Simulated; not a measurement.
# Screened interactions in Cs2ReF4 (started from the K2NiF4 type) (I4/mmm)

Aim: U, U′ and J for the Re t2g shell of Cs2ReF4 (started from the K2NiF4 type) (I4/mmm).

Program: an electronic-structure code. Level of theory: non-magnetic PBEsol, then constrained RPA, plane waves, PAW. Results are calculated unless marked as measured.

The structure was built from a prototype and need not be the compound's stable phase.

## Step 1: Starting point

It takes space group I4/mmm (No. 139, tetragonal). Conventional cell: a = 4.246 Å, b = 4.246 Å, c = 14.596 Å, α = 90.00°, β = 90.00°, γ = 90.00°. Nearest to Cs lie 9 F at 3.00 to 3.04 Å. Re has 6 F at 2.12 to 2.13 Å nearest. Nearest to F lie 2 Re at 2.12 Å and 4 Cs at 3.00 Å. Nearest to F lie 1 Re at 2.13 Å and 5 Cs at 3.00 to 3.04 Å. Farther neighbours and most contacts between anions are not listed.

As a file:

```cif
data_structure
_symmetry_space_group_name_H-M 'P 1'
_symmetry_Int_Tables_number 1
_cell_length_a 7.8916
_cell_length_b 7.8916
_cell_length_c 7.8916
_cell_angle_alpha 148.788
_cell_angle_beta 148.788
_cell_angle_gamma 44.723
_cell_volume 131.57
loop_
_atom_site_label
_atom_site_type_symbol
_atom_site_fract_x
_atom_site_fract_y
_atom_site_fract_z
_atom_site_occupancy
Cs1 Cs 0.35438 0.35438 0.00000 1
Cs2 Cs 0.64562 0.64562 0.00000 1
Re3 Re 0.00000 0.00000 0.00000 1
F4 F 0.00000 0.50000 0.50000 1
F5 F 0.50000 0.00000 0.50000 1
F6 F 0.14577 0.14577 0.00000 1
F7 F 0.85423 0.85423 0.00000 1
```

The structure was relaxed with PBEsol. The structure type comes from a generator and need not be one that this composition takes. The structure was generated from a model, not taken from a measurement. The runs that relaxed it are not among those shown. The program's search for lower electronic states was switched off, so nothing shows that the state found is the lowest. Spin-orbit coupling is left out unless a step names it. The default PAW set here is soft_2. Its files were made with PBE.

## Step 2: PBEsol bands and orbital weights

This step: DFT, PBEsol, plane waves, PAW.

Input file input.yaml:

```yaml
crystal:
  lattice:
    - [2.12297331, -2.12297331, 7.29814517]
    - [-2.12297331, 2.12297331, 7.29814517]
    - [-2.12297331, -2.12297331, -7.29814517]
  atoms:
    - { symbol: Cs, position: [0.3543751637, 0.3543751637, 0.0] }
    - { symbol: Cs, position: [0.6456248363, 0.6456248363, 0.0] }
    - { symbol: Re, position: [0.0, 0.0, 0.0] }
    - { symbol: F, position: [0.0, 0.5, 0.5] }
    - { symbol: F, position: [0.5, 0.0, 0.5] }
    - { symbol: F, position: [0.1457693893, 0.1457693893, 0.0] }
    - { symbol: F, position: [0.8542306107, 0.8542306107, 0.0] }
kpoints:
  mp_grid: { grid: [8, 8, 8] }
  band_path:
    path:
      - [[0.0, 0.0, 0.0], [0.0, 0.0, 0.5], [0.25, 0.25, 0.25], [0.0, 0.5, 0.0], [0.0, 0.0, 0.0], [0.5, 0.5, -0.5], [0.27295684, 0.72704316, -0.27295684]]
      - [[-0.27295684, 0.27295684, 0.27295684], [0.0, 0.0, 0.0]]
      - [[0.0, 0.0, 0.5], [-0.04591368, 0.04591368, 0.5]]
      - [[0.5, 0.5, -0.04591368], [0.5, 0.5, -0.5]]
    npoints: 10
hamiltonian:
  xc: pbesol
scf:
  occupations: { method: gaussian, width: 0.08 }
  n_extra_bands: 19
  max_iter: 150
  lower_state_search: "off"
output:
  eigenvalues: true
  forces: true
  stress: true
  fatbands: true
  write_density: true
  write_potential: true
  elf: true
  volumetric_format: npy
```

Run with:

```bash
$ dft run input.yaml --threads 4 --pin off --max-ram 14745MiB --backend cpu --events-out ev --progress --plain --runs-dir out
```

Numbers of over 12 decimals in the logs are rounded to 6 here.

Output:

```text
basis.fft_grid_basis auto: the FFT boxes are laid along the combinations [[1, -1, 0], [0, 1, 0], [1, 0, 1]] of the cell's own vectors, 6.005, 7.892 and 4.246 Å long. The dense box has 45×54×30 points. Along the cell's own vectors, as sized, it would have 54×54×54, 2.16 times as many. Of the 16 symmetry operations that the crystal satisfies within crystal.symmetry.tolerance (time reversal apart; of a slab, those that  [...]
scf.n_extra_bands = 19 over 31 filled bands (N_el = 61.0): the run solves 50 bands
Engine: dft, aarch64-unknown-linux-gnu
Pseudopotentials: kind: paw
Pseudopotential: Cs, paw, valence charge 9, recommended cutoff 420 eV (normal), Cs.paw
Pseudopotential: Re, paw, valence charge 15, recommended cutoff 420 eV (normal), Re.paw
Pseudopotential: F, paw, valence charge 7, recommended cutoff 420 eV (normal), F.paw
Functional definition: PBEsol
  exchange = pbesol_x
  correlation = pbesol_c
Crystal: 7 atoms, lattice volume = 131.571 Å³
Basis set: ecut = 420 eV, 2569 PW (Γ), FFT grids on a1−a2, a2, a1+a3, exchange–correlation on 90×108×60 points (8 copies of the dense FFT grid, shifted against one another)
Bands: 50, of which v1, the nominal top of the filled ones, is band 31 counted from 1 (30 counted from 0)
Symmetry: 16 space group operations
Space group: I4/mmm (ITA 139), of the structure as read, at distance tolerance 5.1e-5 Å
k-points: 59 of 512
Non-local potential: Cs, projectors of the file, l = 0: 3, l = 1: 2, l = 2: 2, l = 3: 2
Non-local potential: Re, projectors of the file, l = 0: 3, l = 1: 2, l = 2: 2, l = 3: 1
Non-local potential: F, projectors of the file, l = 0: 2, l = 1: 2, l = 2: 1
PAW form: soft (Blöchl's): semilocal exchange-correlation on the pseudo side does not see the compensation charge
PAW frozen core: Cs, regenerated for the run's functional, and the local potential with it (the file was generated under x = pbe(κ = 0.804, μ = 0.219515), c = pbe(β = 0.066725))
PAW frozen core: Re, regenerated for the run's functional, and the local potential with it (the file was generated under x = pbe(κ = 0.804, μ = 0.219515), c = pbe(β = 0.066725))
PAW frozen core: F, regenerated for the run's functional, and the local potential with it (the file was generated under x = pbe(κ = 0.804, μ = 0.219515), c = pbe(β = 0.066725))
PAW one-centre angular grid: Cs, 194 points (default); XC on 64 Gauss nodes
PAW one-centre angular grid: Re, 590 points (default); XC on 64 Gauss nodes
PAW one-centre angular grid: F, 110 points (default); XC on 64 Gauss nodes
Initial density: superposition of atomic densities (neutral atoms: chi_scale 0, normalization atom), corrected by the library's trained network
Initial wavefunctions: pseudopotential atomic-orbital guess
Functional: x = pbesol(κ = 0.804, μ = 0.123457), c = pbesol(β = 0.046)
SCF iter   1: F=—  HF=-25111.473011 eV  |F-HF|=—  |Δ(HF+E_count)|=         —  Δρ=1.34e-2  dr2=1.59e-1  ethr=1.77e-3  ⟨swp⟩=6.3  Hψ=13201  notcnv=0  defer=328
preconditioner: auto → LDOS  [metal: Δε(μ)=0.009 eV  Ē_g=12.731 eV  σ=0.080 eV  W_gap=0.06  n_scr=32 (ndim 8)  ℏωp=20.7 eV  f_vac=0.068  D(μ)=6.65/eV (n_scr^D=54)  β→1.0]
SCF iter   2: F=—  HF=-25111.442614 eV  |F-HF|=—  |Δ(HF+E_count)|=   3.04e-2  Δρ=7.87e-3  dr2=4.01e-2  ethr=2.60e-4  ⟨swp⟩=2.4  Hψ=5286  notcnv=0  defer=803
SCF iter   3: F=—  HF=-25111.434767 eV  |F-HF|=—  |Δ(HF+E_count)|=   7.85e-3  Δρ=2.70e-3  dr2=1.06e-2  ethr=6.57e-5  ⟨swp⟩=2.0  Hψ=3920  notcnv=0  defer=803
SCF iter   4: F=—  HF=-25111.433056 eV  |F-HF|=—  |Δ(HF+E_count)|=   1.71e-3  Δρ=1.41e-3  dr2=3.37e-3  ethr=1.74e-5  ⟨swp⟩=2.0  Hψ=2689  notcnv=0  defer=803
SCF iter   5: F=—  HF=-25111.432386 eV  |F-HF|=—  |Δ(HF+E_count)|=   6.70e-4  Δρ=5.79e-4  dr2=6.69e-4  ethr=5.53e-6  ⟨swp⟩=2.1  Hψ=3331  notcnv=0  defer=803
SCF iter   6: F=—  HF=-25111.432228 eV  |F-HF|=—  |Δ(HF+E_count)|=   1.57e-4  Δρ=2.49e-4  dr2=6.69e-5  ethr=1.10e-6  ⟨swp⟩=2.0  Hψ=3331  notcnv=0  defer=803
SCF iter   7: F=—  HF=-25111.432107 eV  |F-HF|=—  |Δ(HF+E_count)|=   1.21e-4  Δρ=8.11e-5  dr2=8.80e-6  ethr=1.10e-7  ⟨swp⟩=2.2  Hψ=3913  notcnv=0  defer=799
SCF iter   8: F=—  HF=-25111.432106 eV  |F-HF|=—  |Δ(HF+E_count)|=   9.75e-7  Δρ=4.76e-5  dr2=2.23e-6  ethr=1.44e-8  ⟨swp⟩=2.1  Hψ=3338  notcnv=0  defer=798
SCF iter   9: F=—  HF=-25111.432106 eV  |F-HF|=—  |Δ(HF+E_count)|=   3.47e-7  Δρ=1.28e-5  dr2=2.34e-7  ethr=3.66e-9  ⟨swp⟩=2.0  Hψ=2966  notcnv=0  defer=798
SCF iter  10: F=-25111.432106 eV  HF=-25111.432106 eV  |F-HF|=5.33e-9  |Δ(HF+E_count)|=   2.33e-8  Δρ=4.13e-6  dr2=1.65e-8  ethr=1.64e-10  ⟨swp⟩=16.6  Hψ=21481  notcnv=0
SCF 1 converged in 10 iterations: F = -25111.432106 eV  dr2 = 1.65e-8
  greatest PAW one-centre occupation: 0.999 electrons in one spin orbital (limit 2), on the Re atom at site 2 (counted from 0), in its partial waves of l = 0
NSCF: frozen V_eff on 94 k-points
SCF converged after 10 iterations
Free energy (F): -25111.432106 eV
Harris-Foulkes:  -25111.432106 eV  (|F-HF|=5.33e-9)
Internal energy: -25111.411128 eV  (E = F + TS)
E sigma→0 (E₀):  -25111.421617 eV
Entropy (-TS):   -0.020978 eV (-2.997 meV/atom)
Fermi energy:    10.183184 eV
--- Per-component energies (eV) ---
  E_band       = -388.039464
  E_kinetic    = 1652.486369
  E_local      = -5481.583626  (includes V_loc(G=0)·N_el)
  E_nonlocal   = 415.426601
  E_hartree    = 2218.668820
  E_xc         = -1059.382924
  E_vxc        = -960.191805  (∫ρ·V_xc dr)
  E_paw        = -19273.294364  (= ΣΔE_a)
  E_vpaw       = -451.524907  (= ΣTr[D̂ρ^β])
  E_aug_tail   = 0.007974  (compensation charges beyond the density's cutoff)
  E_ewald      = -3584.431330
  E_core_change = 0.691352  (= ΣΔE_core)
  E_smearing   = -0.020978  (= −TS)
  E_closure    = -0.000000  (closes the sum)
  Σ components = -25111.432106   (vs F -25111.432106, Δ=0.00e0)
--- Forces (eV/Å), atoms counted from 1 ---
  atom   1  Cs    -0.00000000     0.00000000    -0.00210016
  atom   2  Cs     0.00000000     0.00000000     0.00210016
  atom   3  Re    -0.00000000     0.00000000     0.00000000
  atom   4  F      0.00000000    -0.00000000     0.00000000
  atom   5  F     -0.00000000     0.00000000     0.00000000
  atom   6  F      0.00000000    -0.00000000     0.00508234
  atom   7  F      0.00000000     0.00000000    -0.00508234
  max |Σ_I F_I| component: 8.67e-19 eV/Å
--- Stress (GPa, compression-positive) ---
       -0.009076       0.000000       0.000000
        0.000000      -0.009076       0.000000
        0.000000      -0.000000       0.019935
  P = ⅓ Tr σ = 0.0006 GPa (0.006 kbar)
--- Band table (eV; the first three rows and the last of 59) ---
  k-point 0: bands = [... 27 lower, 4.1642, 8.6962, 9.3306, 9.3306, 10.5196, 10.5681, 11.5813, 12.0302, ... 15 higher]
  k-point 1: bands = [... 27 lower, 4.1804, 9.0011, 9.4415, 9.4885, 11.0418, 11.1353, 11.8158, 12.3551, ... 15 higher]
  k-point 2: bands = [... 27 lower, 4.2368, 9.6575, 9.7336, 9.8358, 12.1469, 12.1572, 12.5341, 12.8878, ... 15 higher]
  k-point 58: bands = [... 27 lower, 4.2670, 8.6974, 9.4201, 9.4201, 10.5318, 10.9991, 11.8301, 12.0093, ... 15 higher]
```

Wall time 14 s (4 threads of Arm Neoverse V2, shared host); peak memory 0.75 GiB.

Reading the cycles: dr2 is the Hartree energy of the density residual (eV), the measure of convergence; HF is the Harris–Foulkes estimate of the energy, which meets the free energy F at convergence.

Numbers from this step:

```yaml
pressure: 5.94e-4 GPa
```

Electronic bands along the path, in eV, zero at the Fermi level:

| point | band 28 | band 29 | band 30 | band 31 | band 32 | band 33 | band 34 | band 35 |
| --- | --- | --- | --- | --- | --- | --- | --- | --- |
| Γ | -6.02 | -1.49 | -0.85 | -0.85 | 0.34 | 0.38 | 1.40 | 1.85 |
| halfway | -5.95 | -0.53 | -0.45 | -0.35 | 1.96 | 1.97 | 2.35 | 2.70 |
| X | -5.76 | -0.02 | 0.12 | 0.40 | 1.72 | 2.09 | 2.76 | 3.10 |
| halfway | -5.76 | 0.00 | 0.09 | 0.40 | 1.83 | 2.10 | 2.53 | 3.07 |
| P | -5.78 | 0.04 | 0.04 | 0.40 | 2.12 | 2.14 | 2.14 | 3.03 |
| halfway | -6.08 | -0.37 | -0.04 | 0.09 | 1.79 | 2.47 | 2.67 | 2.76 |
| N | -6.26 | -0.74 | -0.40 | 0.14 | 0.61 | 2.43 | 2.57 | 2.69 |
| halfway | -6.11 | -0.94 | -0.80 | -0.40 | 0.62 | 1.58 | 2.11 | 2.35 |
| Γ | -6.02 | -1.49 | -0.85 | -0.85 | 0.34 | 0.38 | 1.40 | 1.85 |
| halfway | -5.96 | -1.49 | -0.81 | -0.81 | 0.37 | 0.62 | 1.42 | 1.73 |
| M | -5.92 | -1.49 | -0.76 | -0.76 | 0.35 | 0.82 | 1.65 | 1.83 |
| halfway | -6.13 | -1.02 | -0.75 | -0.39 | 0.57 | 1.67 | 2.06 | 2.38 |
| S | -6.25 | -0.74 | -0.42 | 0.13 | 0.59 | 2.35 | 2.61 | 2.68 |
| jump to S0 | -6.25 | -0.74 | -0.42 | 0.13 | 0.59 | 2.35 | 2.61 | 2.68 |
| halfway | -6.09 | -0.87 | -0.80 | -0.33 | 0.64 | 1.61 | 2.34 | 2.37 |
| Γ | -6.02 | -1.49 | -0.85 | -0.85 | 0.34 | 0.38 | 1.40 | 1.85 |
| jump to X | -5.76 | -0.02 | 0.12 | 0.40 | 1.72 | 2.09 | 2.76 | 3.10 |
| halfway | -5.76 | -0.02 | 0.11 | 0.39 | 1.73 | 2.09 | 2.75 | 3.12 |
| R | -5.76 | -0.03 | 0.10 | 0.36 | 1.75 | 2.11 | 2.73 | 3.16 |
| jump to G | -5.76 | -0.03 | 0.10 | 0.36 | 1.75 | 2.11 | 2.73 | 3.16 |
| halfway | -5.86 | -0.65 | -0.39 | -0.39 | 1.72 | 1.83 | 2.46 | 2.54 |
| M | -5.92 | -1.49 | -0.76 | -0.76 | 0.35 | 0.82 | 1.65 | 1.83 |

Of the projections kept (Re 5d, F 2p), the largest for each band there; the rest of the weight can lie on other orbitals:

| point | band 28 | band 29 | band 30 | band 31 | band 32 | band 33 | band 34 | band 35 |
| --- | --- | --- | --- | --- | --- | --- | --- | --- |
| Γ | F 2p 0.91 | Re 5d 0.98 | Re 5d 0.89 | Re 5d 0.89 | Re 5d 0.05 | Re 5d 0.90 | Re 5d 0.67 | F 2p 0.01 |
| X | F 2p 0.88 | Re 5d 0.79 | Re 5d 0.84 | Re 5d 0.83 | - | Re 5d 0.45 | Re 5d 0.06 | - |
| P | F 2p 0.88 | Re 5d 0.81 | Re 5d 0.81 | Re 5d 0.83 | Re 5d 0.46 | Re 5d 0.03 | Re 5d 0.03 | - |
| N | F 2p 0.97 | Re 5d 0.90 | Re 5d 0.88 | Re 5d 0.84 | Re 5d 0.72 | F 2p 0.05 | Re 5d 0.12 | Re 5d 0.54 |
| Γ | F 2p 0.91 | Re 5d 0.98 | Re 5d 0.89 | Re 5d 0.89 | Re 5d 0.05 | Re 5d 0.90 | Re 5d 0.67 | F 2p 0.01 |
| M | F 2p 0.89 | Re 5d 0.98 | Re 5d 0.90 | Re 5d 0.90 | Re 5d 0.87 | Re 5d 0.51 | Re 5d 0.04 | Re 5d 0.19 |

Electrostatic potential energy in the ac plane of the conventional cell at fractional y = 0.000, with atoms of Cs and Re and F within 0.2 Å of it. With pseudopotentials it is smooth inside the atoms' cores, unlike the true potential.

Ten even steps from '0' (-39 eV) to '9' (12 eV), each cell a mean:
```
00278622488510
56899999999876
35999999999974
02799999999940
68999999999997
99999999999999
77899999999877
44468999998544
54458999997445
44579999998654
88999988999988
99999510279999
99999632489999
77899999999877
44478999998544
54458999997445
44579999998654
88999999999988
99999999999999
46999999999985
02799999999940
57999999999986
34789988999863
00168410277400
```
Columns run along a (4.2 Å; values clipped at the 3rd and 97th percentile), rows up along c (14.6 Å), edges of the conventional cell, whose origin can differ from the input's. Atoms in or near the plane, at fractional coordinates: Cs at (0.00, 0.35), Cs at (0.00, 0.65), Re at (0.00, 0.00), F at (0.50, 0.00), F at (0.50, 0.50), F at (0.00, 0.15), F at (0.00, 0.85).

ELF in the ac plane of the conventional cell at fractional y = 0.000, with atoms of Cs and Re and F within 0.2 Å of it. It is the smooth field of the valence electrons, not physical close to the nuclei.

Values, 24 rows by 14 columns, each cell a mean:
```
0.53 0.64 0.46 0.16 0.31 0.67 0.74 0.71 0.73 0.53 0.18 0.27 0.59 0.60
0.24 0.27 0.24 0.14 0.11 0.23 0.39 0.44 0.32 0.15 0.11 0.19 0.27 0.26
0.68 0.66 0.51 0.25 0.07 0.02 0.02 0.03 0.02 0.03 0.13 0.37 0.60 0.68
0.61 0.77 0.76 0.48 0.13 0.02 0.01 0.01 0.01 0.05 0.27 0.64 0.80 0.70
0.67 0.64 0.51 0.28 0.08 0.02 0.01 0.01 0.01 0.03 0.15 0.40 0.58 0.66
0.17 0.16 0.11 0.06 0.03 0.01 0.00 0.00 0.01 0.01 0.04 0.08 0.13 0.16
0.71 0.68 0.63 0.51 0.29 0.08 0.01 0.01 0.03 0.17 0.40 0.57 0.66 0.70
0.51 0.69 0.86 0.85 0.68 0.28 0.03 0.01 0.10 0.47 0.78 0.87 0.81 0.58
0.08 0.38 0.79 0.87 0.70 0.28 0.03 0.01 0.10 0.49 0.81 0.87 0.65 0.18
0.71 0.79 0.83 0.67 0.33 0.09 0.06 0.07 0.06 0.17 0.49 0.77 0.83 0.75
0.66 0.55 0.34 0.14 0.17 0.38 0.56 0.61 0.50 0.28 0.12 0.22 0.45 0.62
0.07 0.05 0.04 0.19 0.56 0.78 0.72 0.63 0.77 0.71 0.38 0.08 0.04 0.06
0.18 0.12 0.06 0.14 0.46 0.73 0.75 0.72 0.76 0.63 0.30 0.07 0.08 0.16
0.79 0.72 0.52 0.25 0.12 0.23 0.39 0.44 0.32 0.16 0.15 0.37 0.63 0.76
0.51 0.69 0.84 0.78 0.47 0.13 0.03 0.03 0.05 0.26 0.64 0.84 0.80 0.58
0.09 0.38 0.79 0.88 0.73 0.31 0.04 0.01 0.12 0.52 0.83 0.87 0.65 0.18
0.70 0.79 0.86 0.82 0.60 0.23 0.03 0.01 0.08 0.40 0.73 0.85 0.84 0.74
0.53 0.50 0.44 0.33 0.17 0.04 0.01 0.00 0.02 0.09 0.24 0.39 0.47 0.51
0.24 0.21 0.15 0.07 0.02 0.01 0.01 0.00 0.01 0.01 0.04 0.11 0.18 0.24
0.73 0.74 0.64 0.38 0.10 0.02 0.01 0.01 0.01 0.04 0.21 0.52 0.71 0.74
0.60 0.76 0.74 0.46 0.12 0.02 0.01 0.01 0.01 0.04 0.25 0.62 0.78 0.69
0.59 0.52 0.37 0.18 0.06 0.04 0.06 0.07 0.05 0.04 0.09 0.26 0.45 0.56
0.28 0.35 0.31 0.17 0.15 0.36 0.56 0.61 0.49 0.25 0.13 0.23 0.35 0.32
0.48 0.66 0.45 0.14 0.36 0.72 0.70 0.64 0.74 0.60 0.19 0.24 0.60 0.60
```
Columns run along a (4.2 Å), rows up along c (14.6 Å), edges of the conventional cell, whose origin can differ from the input's. Atoms in or near the plane, at fractional coordinates: Cs at (0.00, 0.35), Cs at (0.00, 0.65), Re at (0.00, 0.00), F at (0.50, 0.00), F at (0.50, 0.50), F at (0.00, 0.15), F at (0.00, 0.85).

(Continued in part 2 of 2.)

[Paths, hosts, dates, memory and timing lines, banners, echoed tables and standing remarks are left out of the program output.]

[Logs are printed without paths, hosts, clocks, repeated set-up lines and the standing remarks that a program may print on its own settings, such as how far it seeks lower states.]

[Runs of the session that timed out or met a known fault of the program may be left out.]

[Hosts, paths, dates, database ids (printed as entryN), source tags and the programs' standing remarks are cut or masked in the printed files.]
